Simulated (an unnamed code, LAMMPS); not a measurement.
# Glassy 57SiO2-36ZnO-7P2O5 (mol %) (128 atoms) in motion, part 2 of 2

How do the atoms of glassy 57SiO2-36ZnO-7P2O5 (mol %) (128 atoms) move, and what local order do they keep?

unnamed code; Kohn-Sham DFT, LDA, PAW (set soft_2), plane waves.

The cell: 25 Si, 16 Zn, 6 P and 81 O. The quench rate of 25 K/ps far exceeds what a furnace or splat quench reaches. The network of bonds at the start is that of the classical potential that made the cell. Only the Γ point is sampled, in a cell whose shortest periodic width is 12 Å.

So far. Step 3 (Dynamics started at 400 K): Over the second half of 95 fs the temperature averages 533 K with swings of 12 K r.m.s. The conserved energy stays within 0.14 meV/atom, peak to peak. From first frame to last O has the largest mean square displacement, 0.12 Å² at the end; the farthest move is 0.74 Å. The mean temperature of 533 K lies well off the 400 K of the input: without a thermostat, the energy that the start releases heats the cell.

## Step 4: Distances and neighbours late in the run

The g(r) is a mean over the second half; what follows it is taken at the last frame.

Density 2.98 g/cm³, 14.04 Å³ an atom.

Mean of 13 frames. Pair distribution functions g(r), in bins of 0.2 Å:

```csv
r (Å),total,O-O,O-Si,O-Zn,O-P,Si-Si,Si-Zn
1.40,0.22,0.00,0.05,0.00,3.46,0.00,0.00
1.60,3.67,0.00,12.12,0.00,11.41,0.00,0.00
1.80,0.86,0.00,1.08,3.71,0.00,0.00,0.00
2.00,0.64,0.00,0.03,4.01,0.00,0.00,0.00
2.20,0.14,0.00,0.00,0.91,0.00,0.00,0.00
2.40,0.36,0.80,0.00,0.27,0.00,0.00,0.00
2.60,1.56,3.73,0.00,0.09,0.00,0.00,0.44
2.80,0.86,1.89,0.05,0.17,0.00,0.11,0.33
3.00,0.74,0.77,0.08,0.40,0.20,2.98,2.55
3.20,0.92,0.74,0.30,0.64,0.40,3.78,3.44
3.40,0.89,0.92,0.73,0.91,0.65,0.20,2.12
3.60,0.88,0.69,1.24,1.06,1.49,0.03,0.39
3.80,1.06,0.72,1.55,1.46,1.73,0.13,0.33
4.00,1.12,0.66,1.95,1.23,1.81,0.13,0.79
4.20,1.07,0.70,1.76,1.12,1.65,0.61,0.72
4.40,1.05,0.79,1.07,1.88,0.84,1.09,0.77
4.60,1.03,1.02,0.79,1.33,0.83,1.09,1.29
4.80,1.06,1.20,0.93,0.86,0.70,1.27,1.34
5.00,1.17,1.56,0.73,0.85,0.88,1.44,1.25
5.20,1.08,1.39,0.71,0.71,0.88,1.49,0.95
5.40,0.95,1.15,0.68,0.67,0.96,1.56,0.84
5.60,0.88,0.92,0.85,0.82,0.91,0.83,0.94
5.80,0.92,0.81,1.04,0.83,0.94,1.25,1.29
6.00,0.95,0.91,1.08,0.86,0.97,0.75,0.94
```

Bonds by pair of elements; cutoffs follow the first minimum of g(r), held within bounds set by covalent radii, and pairs that aren't listed don't count as bonded:

```csv
pair A-B,cutoff (Å),bonds,mean length (Å),spread (Å),shortest (Å),B about A,A about B
O-Si,2.16,100,1.64,0.055,1.47,1.24,4
O-Zn,2.5,62,1.97,0.162,1.76,0.765,3.88
O-P,2.02,24,1.53,0.053,1.43,0.296,4
```

How many atoms have how many bonded neighbours:

```csv
element,mean,1,2,3,4,5
O,2.30,1,55,25,0,0
P,4,0,0,0,6,0
Si,4,0,0,0,25,0
Zn,3.88,0,0,3,12,1
```

Bond angles, per cent of each kind in bins of 5°:

```csv
angle (°),O-Si-O,O-Zn-O,Si-O-Zn,O-P-O,Si-O-Si
65–70,0.0,1.1,0.0,0.0,0.0
70–75,0.0,1.1,0.0,0.0,0.0
75–80,0.0,7.7,0.0,0.0,0.0
80–85,0.0,5.5,1.9,0.0,0.0
85–90,0.0,4.4,1.9,0.0,0.0
90–95,1.3,11.0,1.9,2.8,0.0
95–100,5.3,4.4,5.7,5.6,0.0
100–105,20.7,9.9,1.9,11.1,0.0
105–110,28.0,8.8,3.8,36.1,0.0
110–115,24.0,14.3,7.5,27.8,0.0
115–120,15.3,4.4,11.3,11.1,0.0
120–125,4.7,5.5,18.9,5.6,10.0
125–130,0.7,4.4,17.0,0.0,6.7
130–135,0.0,5.5,7.5,0.0,13.3
135–140,0.0,1.1,5.7,0.0,10.0
140–145,0.0,4.4,7.5,0.0,16.7
145–150,0.0,2.2,0.0,0.0,6.7
150–155,0.0,2.2,1.9,0.0,13.3
155–160,0.0,1.1,1.9,0.0,6.7
160–165,0.0,0.0,1.9,0.0,6.7
165–170,0.0,0.0,1.9,0.0,3.3
170–175,0.0,1.1,0.0,0.0,6.7
```

Bond angles (no mean is given where the spread exceeds 20°):

```csv
angle,count,mean (°),spread (°)
O-Si-O,150,109,6.5
O-Zn-O,91,-,-
Si-O-Zn,53,124,17.1
O-P-O,36,109,6.5
Si-O-Si,30,145,13.9
```

Oxygen atoms by the number of network formers (Si, P, Ge, B, Al, As, Ga) bound to them:

```csv
network formers bound to O,O atoms,per cent
0,0,0
1,38,46.9
2,43,53.1
```

Network units: each former by its oxygen neighbours and how many of them bridge to another former:

```csv
former,O neighbours,bridging O,atoms
Si,4,2,9
Si,4,3,9
Si,4,4,7
P,4,1,1
P,4,2,3
P,4,3,2
```

Bond length by coordination (bonds to H left out):

```csv
element,coordination,atoms,mean bond length (Å)
O,1,1,1.43
O,2,55,1.66
O,3,25,1.86
Zn,3,3,1.92
Zn,4,12,1.98
Zn,5,1,2.06
```

Rings of the network by King's shortest-path rule, up to 12 atoms, one path for each pair of neighbours; H, halogens, alkali and alkaline-earth atoms are left out, and the last column divides by all other atoms, bonded or not:

```csv
ring size (atoms),rings,per network atom
4,11,0.086
6,5,0.039
8,27,0.211
10,35,0.273
12,25,0.195
```

First main peaks of g(r), for some of the pairs, lie near 2.7 Å (O-O), 1.6 Å (O-Si), 1.9 Å (O-Zn), 1.6 Å (O-P), 3.1 Å (Si-Si) and 3.2 Å (Si-Zn). With the cutoffs above, 68 % of O atoms have 2, all P atoms have 4, all Si atoms have 4 and 75 % of Zn atoms have 4 bonded neighbours. The O-Si-O angle averages 109° with a spread of 6°. Counting bonds to Si and P alone, not to Zn, 53 % of the oxygens join two of these atoms and 47 % one. Rings of 10 atoms are the most common (34 % of those counted); sizes run from 4 to 12, where the search stops.

## Step 5: Single point at the last frame

The last frame is solved again with fuller output, to read the electronic structure of a thermally displaced geometry.

File input.yaml:

```yaml
crystal:
  lattice:
    - [12.1583, 0.0, 0.0]
    - [0.0, 12.1583, 0.0]
    - [0.0, 0.0, 12.1583]
  atoms:
    - { symbol: Si, position: [0.04918, 0.30664, 0.56247] }
    - { symbol: Si, position: [0.82596, 0.36017, 0.67242] }
    - { symbol: Si, position: [0.33136, 0.38716, 0.83322] }
    - { symbol: Si, position: [0.5506, 0.60282, 0.47102] }
    - { symbol: Si, position: [0.8109, 0.19459, 0.28579] }
    - { symbol: Si, position: [0.98677, 0.10345, 0.67452] }
    - { symbol: Si, position: [0.18694, 0.4946, 0.24834] }
    - { symbol: Si, position: [0.5372, 0.95777, 0.19582] }
    - { symbol: Si, position: [0.66213, 0.93033, 0.77001] }
    - { symbol: Si, position: [0.47602, 0.76204, 0.859] }
    - { symbol: Si, position: [0.95383, 0.77658, 0.48902] }
    - { symbol: Si, position: [0.91451, 0.23661, 0.85954] }
    - { symbol: Si, position: [0.47183, 0.37812, 0.40709] }
    - { symbol: Si, position: [0.27694, 0.86756, 0.95914] }
    - { symbol: Si, position: [0.10892, 0.35955, 0.95045] }
    - { symbol: Si, position: [0.0554, 0.29329, 0.29799] }
    - { symbol: Si, position: [0.39715, 0.59363, 0.66906] }
    - { symbol: Si, position: [0.75718, 0.28259, 0.03396] }
    - { symbol: Si, position: [0.05099, 0.78544, 0.91807] }
    - { symbol: Si, position: [0.55291, 0.633, 0.07793] }
    - { symbol: Si, position: [0.38973, 0.15262, 0.73357] }
    - { symbol: Si, position: [0.43865, 0.74581, 0.29302] }
    - { symbol: Si, position: [0.35262, 0.05561, 0.49943] }
    - { symbol: Si, position: [0.85729, 0.76111, 0.7372] }
    - { symbol: Si, position: [0.66439, 0.25076, 0.49873] }
    - { symbol: Zn, position: [0.11551, 0.92095, 0.50707] }
    - { symbol: Zn, position: [0.79715, 0.53243, 0.12541] }
    - { symbol: Zn, position: [0.57425, 0.41524, 0.93328] }
    - { symbol: Zn, position: [0.7704, 0.9469, 0.27349] }
    - { symbol: Zn, position: [0.84112, 0.0148, 0.48374] }
    - { symbol: Zn, position: [0.71777, 0.78766, 0.13047] }
    - { symbol: Zn, position: [0.23649, 0.68697, 0.44206] }
    [... 90 atom lines left out ...]
    - { symbol: O, position: [0.13722, 0.26572, 0.03592] }
    - { symbol: O, position: [0.94091, 0.60085, 0.11333] }
    - { symbol: O, position: [0.29186, 0.60771, 0.58512] }
    - { symbol: O, position: [0.3181, 0.12465, 0.39727] }
    - { symbol: O, position: [0.35617, 0.15404, 0.60305] }
    - { symbol: O, position: [0.29836, 0.45044, 0.20698] }
kpoints:
  mp_grid: { grid: [1, 1, 1] }
hamiltonian:
  xc: lda
scf:
  occupations: { method: fixed }
output:
  forces: true
  stress: true
  populations: true
  dos:
    method: { smearing: { sigma: 0.15 } }
    de: 0.1
    projected: { site_lists: { O: [O], P: [P], Si: [Si], Zn: [Zn] } }
  eigenvalues: true
  write_density: true
  write_potential: true
  volumetric_format: npy
  elf: true
```

On the command line:

```sh
$ dft run input.yaml --threads 4 --pin off --max-ram 8192MiB --backend cpu --events-out ev --progress --plain --runs-dir out
```

Numbers of over 12 decimals in the logs are rounded to 6 here.

The program printed:

```text
[...]
Crystal: 128 atoms, lattice volume = 1797.292 Å³
Basis set: ecut = 420 eV, 35033 PW (Γ)
Bands: 532, of which v1, the nominal top of the filled ones, is band 404 counted from 1 (403 counted from 0)
Symmetry: 1 space group operations
[...]
k-points: 1
[...]
SCF iter   1: F=—  HF=-116572.573828 eV  |F-HF|=—  |Δ(HF+E_count)|=         —  Δρ=1.40e-2  dr2=3.22e0  ethr=1.77e-3  ⟨swp⟩=5.0  Hψ=2068  notcnv=0  defer=125
[...]
SCF iter  12: F=-116571.636892 eV  HF=-116571.636892 eV  |F-HF|=2.08e-8  |Δ(HF+E_count)|=   1.72e-8  Δρ=1.11e-6  dr2=2.80e-8  ethr=1.24e-11  ⟨swp⟩=11.0  Hψ=3725  notcnv=0
SCF 1 converged in 12 iterations: F = -116571.636892 eV  dr2 = 2.80e-8
[...]
SCF converged after 12 iterations
Free energy (F): -116571.636892 eV
[...]
Internal energy: -116571.636892 eV  (E = F + TS)
E sigma→0 (E₀):  -116571.636892 eV
Fermi energy:    2.813062 eV
[...]
--- Forces (eV/Å), atoms counted from 1 ---
  atom   1  Si     1.06148013    -0.19917384    -0.21496471
  atom   2  Si    -1.47690678    -1.66575876    -0.40619178
  atom   3  Si     0.29349751     0.00721108    -1.36574207
  atom   4  Si    -0.83762204     1.16389830    -1.59637227
  atom   5  Si     0.08522401     2.01437997    -0.02401824
  atom   6  Si     0.40475609    -4.30322946    -0.96166895
  atom   7  Si    -2.51865361     0.79553618     1.50402170
  atom   8  Si    -0.63272522     2.41402239    -0.75744895
  atom   9  Si     0.19410421    -5.57861861    -4.42059394
  atom  10  Si     2.01702945     0.64821845    -0.64626886
  atom  11  Si     2.60443834     0.00800621     2.95462465
  atom  12  Si     1.16514573    -0.30811701     0.97466018
  atom  13  Si     0.11782259     0.03735566     0.68522869
  atom  14  Si    -0.27695257     0.22894810     0.17604415
[...]
atom 127  O     -0.00497673    -1.63249014    -2.40605616
  atom 128  O      1.55216953    -0.94700996    -1.38881402
  max |Σ_I F_I| component: 1.35e-4 eV/Å
--- Stress (GPa, compression-positive) ---
       -4.986329      -1.507375       1.772045
       -1.507375      -1.457438       0.559960
        1.772045       0.559960      -4.073363
  P = ⅓ Tr σ = -3.5057 GPa (-35.057 kbar)
--- Band table (eV) ---
[...]
--- Löwdin populations: 128 sites ---
  site symbol       q [e]
     0     Si      2.3128
     1     Si      2.2556
     2     Si      2.3160
[...]
127      O      6.9242
  spilling = 0.012837 (of n_electrons = 808.000000)
```

The job ended after 53 s (4 threads of Arm Neoverse V2, shared host; peak memory 2.6 GiB; 3.4 min of CPU time).

Read from the output:

```yaml
free_energy: -116571.6369 eV
free_energy_per_atom: -910.7159 eV/atom
scf_cycles: 12
pressure: -3.506 GPa
r_m_s_force_component: 1.128 eV/Å
longest_force: 7.12 eV/Å
fermi_energy: 2.813 eV
spacing_of_highest_filled_and_lowest_empty_level: 2.917 eV
spilling_of_the_projection: 0.01284
```

Neighbours are counted within 2.16 Å (O-Si), 2.50 Å (O-Zn), 2.02 Å (O-P), the cutoffs taken from the dynamics.

Length of the force by element and coordination:

```csv
element,coordination,atoms,mean length of the force (eV/Å),spread,least,most
O,all,81,1.53,0.879,0.288,5.01
O,1,1,3.19,0,3.19,3.19
O,2,55,1.55,0.958,0.399,5.01
O,3,25,1.41,0.598,0.288,2.92
P,all,6,2.73,0.850,1.28,4.16
Si,all,25,2.23,1.36,0.400,7.12
Zn,all,16,0.972,0.414,0.251,1.75
Zn,3,3,0.924,0.233,0.643,1.21
Zn,4,12,1.02,0.438,0.251,1.75
Zn,5,1,0.488,0,0.488,0.488
```

Löwdin charges by element and coordination (they lack the spilled electrons, 0.081 e an atom on average):

```csv
element,coordination,atoms,mean charge (e),spread,least,most
O,all,81,-0.849,0.0972,-1.01,-0.722
O,1,1,-0.827,0,-0.827,-0.827
O,2,55,-0.808,0.0799,-0.970,-0.722
O,3,25,-0.939,0.0699,-1.01,-0.773
P,all,6,2.19,0.0211,2.16,2.22
Si,all,25,1.68,0.0426,1.60,1.76
Zn,all,16,1.50,0.0217,1.43,1.53
Zn,3,3,1.47,0.0301,1.43,1.50
Zn,4,12,1.50,0.015,1.48,1.53
Zn,5,1,1.50,0,1.50,1.50
```

States in the cell by windows of 1 eV, zero at the Fermi level; the larger projections on atomic orbitals stand beside the total:

```csv
from (eV),to (eV),total,O p,Zn d
-10,-9,16.4,10.5,0.3
-9,-8,17.0,11.3,0.6
-8,-7,30.2,19.3,3.7
-7,-6,63.3,36.5,16.4
-6,-5,95.5,32.9,55.6
-5,-4,95.5,38.8,47.5
-4,-3,88.0,63.3,14.9
-3,-2,91.8,75.4,9.5
-2,-1,91.8,80.2,6.9
-1,0,47.7,42.7,3.0
0,1,2.1,1.9,0.1
1,2,0.0,0.0,0.0
2,3,1.5,0.1,0.0
3,4,3.9,0.6,0.1
4,5,11.9,1.7,0.1
```

With fixed occupations the program's Fermi level is the highest filled level; weight inside the gap is the broadening of levels at its edges.

Between -23 and -10 eV lie 169 more states.

The levels nearest the highest filled one (over half full), pooled over k-points and spins:

```csv
level less the highest filled one (eV),occupation
-0.301,2
-0.242,2
-0.236,2
-0.107,2
-0.064,2
0,2
2.92,0
3.87,0
3.90,0
4.20,0
4.37,0
4.63,0
```

ELF in the ab plane at fractional z = 0.074, with atoms of Si and Zn and P and O within 0.2 Å of it. It is the smooth field of the valence electrons, not physical close to the nuclei.

Ten even steps from '0' (0.00) to '9' (0.83), each cell a mean:
```
5664100355423796797114675200000013
4321000111101599984015775200110124
8521000123321136641013442100111269
8520001478985100000001111110110379
4100002587799500000001221111000256
0000001599898400011001221111000011
0022100258984000122223555320000000
2344200012320001222148889841014653
6344211000000001111259978951038998
7001443200000001344335788521138999
5123321100001113799951232111115888
3688510000112114976972001111111332
3798730001110002888983002444320000
2566410001110001378741026988973000
0111100000111111112100027966995100
0024554200011110000001125899963000
0368999620000000000122222345420000
0379999730000000000122223321221000
0246777410010000000001113532233100
0111121101443111100000012311133100
0110011014776422100000001100011000
1111111002676333100000000000000001
6642100112331156542000000000000025
8875100355543798996101332000000036
```
Columns run along a (12.2 Å), rows up along b (12.2 Å). Atoms in or near the plane, at fractional coordinates: Si at (0.55, 0.63), Zn at (0.39, 0.44), P at (0.05, 0.58), O at (0.53, 0.50), O at (0.29, 0.79), O at (0.79, 0.40), O at (0.69, 0.65), O at (0.46, 0.97).

Valence density in the ab plane at fractional z = 0.074, with atoms of Si and Zn and P and O within 0.2 Å of it. It is the smooth field of the valence electrons, not physical close to the nuclei.

Ten steps, logarithmic in the rise over the least value, from '0' (0 e/Å³) to '9' (21 e/Å³), each cell a mean:
```
2221000011111357752000110000000001
2210000000000135531001111000000112
3210000011110011110000111000001234
3210000123431000000000112110001234
2100000246753100000000123310000112
0000000146652000000000123310000000
0011000112321000111111233210000000
1122100000000000121123565310000111
3222210000000000110024576410012443
3212211000000000122222344222113555
3223210000000001244321111234322343
2333210000012322467521000234311111
1233210000137863466520001233210000
0122100000148973222210001466420000
0000000000023431000000002577520000
0001111000000100000000012355310000
0013442100000000000000111222100000
0024553100000000000000111111100000
0013442100000000000000011211110000
0123431000111100000000000111000000
0136642001233211000000000000000000
0124431001233321000000000000000000
1211110011232233210000000000000000
2321000012222356531000000000000001
```
Columns run along a (12.2 Å), rows up along b (12.2 Å). Atoms in or near the plane, at fractional coordinates: Si at (0.55, 0.63), Zn at (0.39, 0.44), P at (0.05, 0.58), O at (0.53, 0.50), O at (0.29, 0.79), O at (0.79, 0.40), O at (0.69, 0.65), O at (0.46, 0.97).

Mean Löwdin charges: O -0.85, P +2.19, Si +1.68, Zn +1.50 e (they miss 1.3 % of the electrons, so they add up to more than the cell's charge).

Local excerpt of 10 atoms (numbers count through the whole input) about Zn40, which has 3 bonded neighbours where the commonest count for Zn is 4; x, y, z are measured from there.

```csv
atom,x,y,z,distance (Å),bonds,Löwdin charge (e),Fx,Fy,Fz (eV/Å)
Zn40,0.00,0.00,0.00,0.00,3,1.48,-0.68,-0.36,0.49
O70,1.68,0.67,-0.27,1.83,3,-1.01,1.56,2.30,0.90
O128,-1.08,0.08,1.48,1.84,2,-0.92,1.55,-0.95,-1.39
O99,0.34,-0.63,-1.82,1.96,3,-0.96,-0.94,-0.24,-0.12
Zn28,2.27,-0.35,-1.84,2.95,4,1.51,0.51,0.96,-0.38
Si20,2.01,2.30,-0.08,3.06,4,1.62,-1.04,-1.91,0.29
O117,1.01,-1.62,2.53,3.16,3,-0.95,-0.26,-0.63,-0.63
O59,1.05,2.73,1.24,3.18,2,-0.76,1.17,0.59,-0.23
Si7,-2.44,0.62,1.99,3.21,4,1.65,-2.52,0.80,1.50
Si3,-0.68,-0.69,-3.06,3.21,4,1.68,0.29,0.01,-1.37
```

The column of bonds counts only the pairs O-Si within 2.16 Å, O-Zn within 2.50 Å, O-P within 2.02 Å; other neighbours, such as metal atoms beside each other in a compound, aren't counted, and periodic images can show an atom twice.

## Step 6: Outcome

```json
{
 "mean temperature, second half": "532.5 K",
 "temperature swing, second half": "12.19 K",
 "slope of the conserved energy against time, by least squares": "-0.0493 meV/atom/ps",
 "free energy per atom": "-910.7159 eV/atom",
 "pressure": "-3.506 GPa",
 "r.m.s. force component": "1.128 eV/Å",
 "gap (highest filled to lowest empty level)": "2.917 eV",
 "wall time of the 2 DFT runs": "26 min"
}
```

**Reading.** Over the second half of 95 fs the temperature averages 533 K with swings of 12 K r.m.s. The conserved energy stays within 0.14 meV/atom, peak to peak. The mean temperature of 533 K lies well off the 400 K of the input: without a thermostat, the energy that the start releases heats the cell. The count of bonds goes from 189 in the first frame to 186 in the last, by one set of cutoffs: 3 pairs passed out of them and 0 came within. The run spans 0.10 ps, too short for its means to be equilibrium values. With the cutoffs above, 68 % of O atoms have 2, all P atoms have 4, all Si atoms have 4 and 75 % of Zn atoms have 4 bonded neighbours. Counting bonds to Si and P alone, not to Zn, 53 % of the oxygens join two of these atoms and 47 % one.

The highest filled and lowest empty levels differ by 2.92 eV (at Γ alone); a local or semilocal functional tends to put such gaps too low. In a disordered cell it changes from sample to sample, and tail or defect levels can set it.

**Limits.** The network of bonds at the start is that of the classical potential that made the cell; in DFT 3 of its 189 bonded pairs passed out of the cutoffs and 0 came within them. The stress is far from hydrostatic: its diagonal is -5.0, -1.5, -4.1 GPa, compression counted positive. The pressure of -3.5 GPa is that of one thermal frame at a volume set beforehand, without the kinetic term.

[Logs are printed without paths, hosts, clocks, repeated set-up lines and the standing remarks that a program may print on its own settings, such as how far it seeks lower states.]

[Hosts, paths, dates, database ids (printed as entryN), source tags and the programs' standing remarks are cut or masked in the printed files.]
